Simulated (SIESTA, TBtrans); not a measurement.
## Transport through methylbenzenedithiolate between adatoms on two Au(111) faces, 3 x 3 cell

Which level of theory is enough for the transmission of methylbenzenedithiolate between adatoms on two Au(111) faces, 3 x 3 cell? The current runs along the third cell vector; the first and last atoms are layers of the leads.

Program: SIESTA 5.4.2 and TBtrans 5.4.2. Level of theory: PBE, numerical atomic orbitals (DZP), PseudoDojo norm-conserving files converted to PSML; other levels are named step by step, in the first sound run; inputs show where later runs differ. Results are calculated unless marked as measured.

## 1. Set-up

The cell holds 89 atoms: 74 Au, 2 S, 7 C and 6 H. Its edges and angles: a = 8.846 Å, b = 8.846 Å, c = 30.455 Å, α = 90.0°, β = 90.0°, γ = 60.0°. Regions: left electrode layer, 27 atoms (27 Au); scattering region, 35 atoms (20 Au, 2 S, 7 C and 6 H); right electrode layer, 27 atoms (27 Au). The structure's axis is c.

Coordinates:

```xyz
89
Lattice="8.8459 0.0000 0.0000 4.4230 7.6608 0.0000 0.0000 0.0000 30.4549" Properties=species:S:1:pos:R:3 pbc="T T T"
Au    0.0000    0.0000    1.2038
Au    1.4743    2.5536    1.2038
Au    2.9486    5.1072    1.2038
Au    2.9486    0.0000    1.2038
Au    4.4230    2.5536    1.2038
Au    5.8973    5.1072    1.2038
Au    5.8973    0.0000    1.2038
Au    7.3716    2.5536    1.2038
Au    8.8459    5.1072    1.2038
Au    1.4743    0.8512    3.6113
Au    2.9486    3.4048    3.6113
Au    4.4230    5.9584    3.6113
Au    4.4230    0.8512    3.6113
Au    5.8973    3.4048    3.6113
Au    7.3716    5.9584    3.6113
Au    7.3716    0.8512    3.6113
Au    8.8459    3.4048    3.6113
Au   10.3202    5.9584    3.6113
Au    2.9486    1.7024    6.0189
Au    4.4230    4.2560    6.0189
Au    5.8973    6.8096    6.0189
Au    5.8973    1.7024    6.0189
Au    7.3716    4.2560    6.0189
Au    8.8459    6.8096    6.0189
Au    8.8459    1.7024    6.0189
Au   10.3202    4.2560    6.0189
Au   11.7945    6.8096    6.0189
Au    4.4230    2.5536    8.1857
S     6.2503    2.3250    9.6454
C     6.2408    2.2531   11.4227
H     4.3961    1.1330   11.5629
H     8.0963    3.3256   11.6123
C     5.2110    1.6068   12.1043
C     7.2869    2.8314   12.1475
C     5.2214    1.5516   13.5004
C     7.3119    2.7841   13.5541
H     9.1776    3.8757   13.5846
H     4.4107    1.0344   14.0091
C     6.2614    2.1402   14.2329
C     8.4643    3.4226   14.2817
H     9.0104    2.6744   14.8650
H     8.1063    4.2183   14.9427
S     6.2033    2.0226   16.0151
Au    4.4230    2.5536   17.4542
Au    1.4743    0.8512   19.6210
Au    2.9486    3.4048   19.6210
Au    4.4230    5.9584   19.6210
Au    4.4230    0.8512   19.6210
Au    5.8973    3.4048   19.6210
Au    7.3716    5.9584   19.6210
Au    7.3716    0.8512   19.6210
Au    8.8459    3.4048   19.6210
Au   10.3202    5.9584   19.6210
Au    2.9486    1.7024   22.0285
Au    4.4230    4.2560   22.0285
Au    5.8973    6.8096   22.0285
Au    5.8973    1.7024   22.0285
Au    7.3716    4.2560   22.0285
Au    8.8459    6.8096   22.0285
Au    8.8459    1.7024   22.0285
Au   10.3202    4.2560   22.0285
Au   11.7945    6.8096   22.0285
Au    0.0000    0.0000   24.4361
Au    1.4743    2.5536   24.4361
Au    2.9486    5.1072   24.4361
Au    2.9486    0.0000   24.4361
Au    4.4230    2.5536   24.4361
Au    5.8973    5.1072   24.4361
Au    5.8973    0.0000   24.4361
Au    7.3716    2.5536   24.4361
Au    8.8459    5.1072   24.4361
Au    1.4743    0.8512   26.8436
Au    2.9486    3.4048   26.8436
Au    4.4230    5.9584   26.8436
Au    4.4230    0.8512   26.8436
Au    5.8973    3.4048   26.8436
Au    7.3716    5.9584   26.8436
Au    7.3716    0.8512   26.8436
Au    8.8459    3.4048   26.8436
Au   10.3202    5.9584   26.8436
Au    2.9486    1.7024   29.2512
Au    4.4230    4.2560   29.2512
Au    5.8973    6.8096   29.2512
Au    5.8973    1.7024   29.2512
Au    7.3716    4.2560   29.2512
Au    8.8459    6.8096   29.2512
Au    8.8459    1.7024   29.2512
Au   10.3202    4.2560   29.2512
Au   11.7945    6.8096   29.2512
```

## 2. One principal layer of the lead

The half-infinite leads enter through self-energies, which come from the Hamiltonian of one bulk principal layer. This run also gives the lead's Fermi level, to which the junction is matched.

File ELEC.fdf:

```
SystemLabel ELEC
NumberOfAtoms 27
NumberOfSpecies 4
%block ChemicalSpeciesLabel
  1 79 Au
  2 16 S
  3 6 C
  4 1 H
%endblock ChemicalSpeciesLabel
LatticeConstant 1.0 Ang
%block LatticeVectors
  8.845906 0.000000 0.000000
  4.422953 7.660779 0.000000
  0.000000 0.000000 7.222652
%endblock LatticeVectors
AtomicCoordinatesFormat Ang
%block AtomicCoordinatesAndAtomicSpecies
  0.000000 0.000000 1.203775 1
  1.474318 2.553593 1.203775 1
  2.948635 5.107186 1.203775 1
  2.948635 0.000000 1.203775 1
  4.422953 2.553593 1.203775 1
  5.897271 5.107186 1.203775 1
  5.897271 0.000000 1.203775 1
  7.371588 2.553593 1.203775 1
  8.845906 5.107186 1.203775 1
  1.474318 0.851198 3.611326 1
  2.948635 3.404791 3.611326 1
  4.422953 5.958384 3.611326 1
  4.422953 0.851198 3.611326 1
  5.897271 3.404791 3.611326 1
  7.371588 5.958384 3.611326 1
  7.371588 0.851198 3.611326 1
  8.845906 3.404791 3.611326 1
  10.320223 5.958384 3.611326 1
  2.948635 1.702395 6.018877 1
  4.422953 4.255988 6.018877 1
  5.897271 6.809581 6.018877 1
  5.897271 1.702395 6.018877 1
  7.371588 4.255988 6.018877 1
  8.845906 6.809581 6.018877 1
  8.845906 1.702395 6.018877 1
  10.320223 4.255988 6.018877 1
  11.794541 6.809581 6.018877 1
%endblock AtomicCoordinatesAndAtomicSpecies
XC.Functional GGA
XC.Authors PBE
PAO.BasisSize DZP
PAO.EnergyShift 0.01 Ry
PAO.SplitNorm 0.15
Mesh.Cutoff 300 Ry
ElectronicTemperature 300 K
Spin non-polarized
MaxSCFIterations 200
SCF.MustConverge true
SCF.DM.Tolerance 0.0001
SCF.H.Tolerance 0.001 eV
SCF.Mixer.Method Pulay
SCF.Mixer.Weight 0.05
SCF.Mixer.History 10
WriteMullikenPop 1
%block kgrid.MonkhorstPack
  4 0 0 0.0
  0 4 0 0.0
  0 0 14 0.0
%endblock kgrid.MonkhorstPack
Diag.ParallelOverK true
TS.HS.Save true
TS.DE.Save true
```

On the command line:

```bash
$ OMP_NUM_THREADS=1 mpirun -n 4 siesta ELEC.fdf > dzp.lead.out
```

Log:

```text
[set-up: chosen lines alone; mixer, timer, moment and ruler lines and repeats of a warning are left out throughout]
                           *  WELCOME TO SIESTA  *
reinit: Reading from file ELEC.fdf
reinit: System Label: ELEC
Semicore shell(s) with  8 electrons included in the valence for Au
%block PAO.Basis                 # Define Basis set
# WARNING: This information might be incomplete!
Au                    5                    # Species label, number of l-shells
 n=5   0   1                         # n, l, Nzeta
   2.437
   1.000
 n=6   0   2                         # n, l, Nzeta
   6.130      4.444
   1.000      1.000
 n=5   1   1                         # n, l, Nzeta
   2.867
   1.000
 n=6   1   1                         # n, l, Nzeta
   6.130
   1.000
 n=5   2   2                         # n, l, Nzeta
   4.668      3.122
   1.000      1.000
S                     2                    # Species label, number of l-shells
 n=3   0   2                         # n, l, Nzeta
   4.449      3.085
   1.000      1.000
 n=3   1   2 P   1                   # n, l, Nzeta, Polarization, NzetaPol
   5.501      3.851
   1.000      1.000
C                     2                    # Species label, number of l-shells
 n=2   0   2                         # n, l, Nzeta
   4.484      3.048
   1.000      1.000
 n=2   1   2 P   1                   # n, l, Nzeta, Polarization, NzetaPol
   5.436      3.692
   1.000      1.000
H                     1                    # Species label, number of l-shells
 n=1   0   2 P   1                   # n, l, Nzeta, Polarization, NzetaPol
   5.233      3.529
   1.000      1.000
%endblock PAO.Basis
siesta: System type = bulk
initatomlists: Number of atoms, orbitals, and projectors:     27   513   675
redata: Spin configuration                          = none
redata: Mesh Cutoff                                 =   300.0000 Ry
redata: Max. number of SCF Iter                     =      200
Total number of electrons:   513.000000
siesta: k-grid: Number of k-points = 124
Attempting to read DM from file... Failed...
InitMesh: MESH = 80 x 80 x 80 = 512000
InitMesh: Mesh cutoff (required, used) =   300.000   301.395 Ry
[...]
iscf     Eharris(eV)        E_KS(eV)     FreeEng(eV)     dDmax    Ef(eV) dHmax(eV)
   scf:    1  -108627.005085  -108759.407909  -108759.448964  1.796324  0.653290 11.994354
   scf:    2  -108798.777836  -108779.452378  -108779.488144  0.102115  0.378191 10.612743
   scf:    3  -108880.735139  -108849.945371  -108849.964465  0.660068 -1.448376  0.142286
   scf:    4  -108849.634711  -108849.823436  -108849.842462  0.023311 -1.532359  0.323848
   scf:    5  -108850.010333  -108849.955960  -108849.975327  0.023031 -1.576852  0.017772
   scf:    6  -108849.952146  -108849.954260  -108849.973635  0.001947 -1.564589  0.047842
   scf:    7  -108849.957882  -108849.956253  -108849.975537  0.001714 -1.565677  0.022636
   scf:    8  -108849.956871  -108849.956821  -108849.976017  0.002045 -1.568206  0.010495
mix: Pulay -- inversion failed, > SVD [rank/size] 3 / 7
   scf:    9  -108849.956893  -108849.956868  -108849.976076  0.000442 -1.566187  0.001778
   scf:   10  -108849.956864  -108849.956866  -108849.976079  0.000090 -1.566223  0.000473
SCF Convergence by DM+H criterion
max |DM_out - DM_in|         :     0.0000899296
max |H_out - H_in|      (eV) :     0.0004730189
SCF cycle converged after 10 iterations
[...]
siesta: E_KS(eV) =          -108849.9569
[...]
Max    0.017453    constrained
[...]
siesta: Final energy (eV):
siesta:  Band Struct. =  -16898.982549
siesta:       Kinetic =   31191.780470
siesta:       Hartree =   19979.681488
siesta:         Edftu =       0.000000
siesta:       Eso     =       0.000000
siesta:    Ext. field =       0.000000
siesta:         Exch. =  -18010.371969
siesta:         Corr. =   -1113.691169
siesta:     Bulk bias =       0.000000
siesta:   Exch.-corr. =  -19124.063138
siesta:  Ion-electron =  -74327.798215
siesta:       Ion-ion =  -66569.557471
siesta:       Ekinion =       0.000000
siesta: D3 dispersion =       0.000000
siesta:         Total = -108849.956866
siesta:         Fermi =      -1.566223
[...]
WARNING: BASIS_ENTHALPY and BASIS_HARRIS_ENTHALPY files are deprecated. They will be removed in future releases.
[...]
Mulliken Atomic Populations:
Atom #   charge [q] valence [e]  Species
     1    -0.000243   19.000243  Au
     2     0.000006   18.999994  Au
     3     0.000006   18.999994  Au
     4     0.000006   18.999994  Au
     5     0.000020   18.999980  Au
     6     0.000006   18.999994  Au
     7     0.000006   18.999994  Au
     8     0.000006   18.999994  Au
     9    -0.000070   19.000070  Au
    10     0.000094   18.999906  Au
    11     0.000011   18.999989  Au
    12     0.000094   18.999906  Au
    13     0.000011   18.999989  Au
    14     0.000011   18.999989  Au
    15     0.000065   18.999935  Au
    16     0.000094   18.999906  Au
    17     0.000065   18.999935  Au
    18     0.000065   18.999935  Au
    19    -0.000007   19.000007  Au
    20    -0.000007   19.000007  Au
    21    -0.000100   19.000100  Au
    22    -0.000007   19.000007  Au
    23     0.000023   18.999977  Au
    24     0.000023   18.999977  Au
    25    -0.000100   19.000100  Au
    26     0.000022   18.999978  Au
    27    -0.000100   19.000100  Au
--------------------
 Total     0.000000
[...]
Job completed
Job completed
```

The job ended after 3 min (4 MPI ranks of Arm Neoverse V1, shared host; peak memory 1.1 GiB).

This step gave:

* free energy: -108849.9761 eV
* Fermi energy: -1.566 eV
* orbitals: 513
* largest coupling past the next principal layer: 0 eV

SIESTA lists orbital radii in bohr. The longest on the lead's atoms, 6.13 bohr, is 3.24 Å, so two such orbitals overlap up to 6.49 Å; the nearest atoms of layers two apart are 9.78 Å apart. The projectors of the pseudopotentials let the Hamiltonian reach a little farther than the overlap.

A principal layer may touch only the next one. The stored Hamiltonian has no element past the next layer.

[end of part 1 of 3]

[Logs are printed without paths, hosts, clocks, repeated set-up lines and the standing remarks that a program may print on its own settings, such as how far it seeks lower states.]

[Hosts, paths, dates, database ids (printed as entryN), source tags and the programs' standing remarks are cut or masked in the printed files.]

[The hand estimate by Mott's formula is printed only where it lies within 25 % of the full integral.]
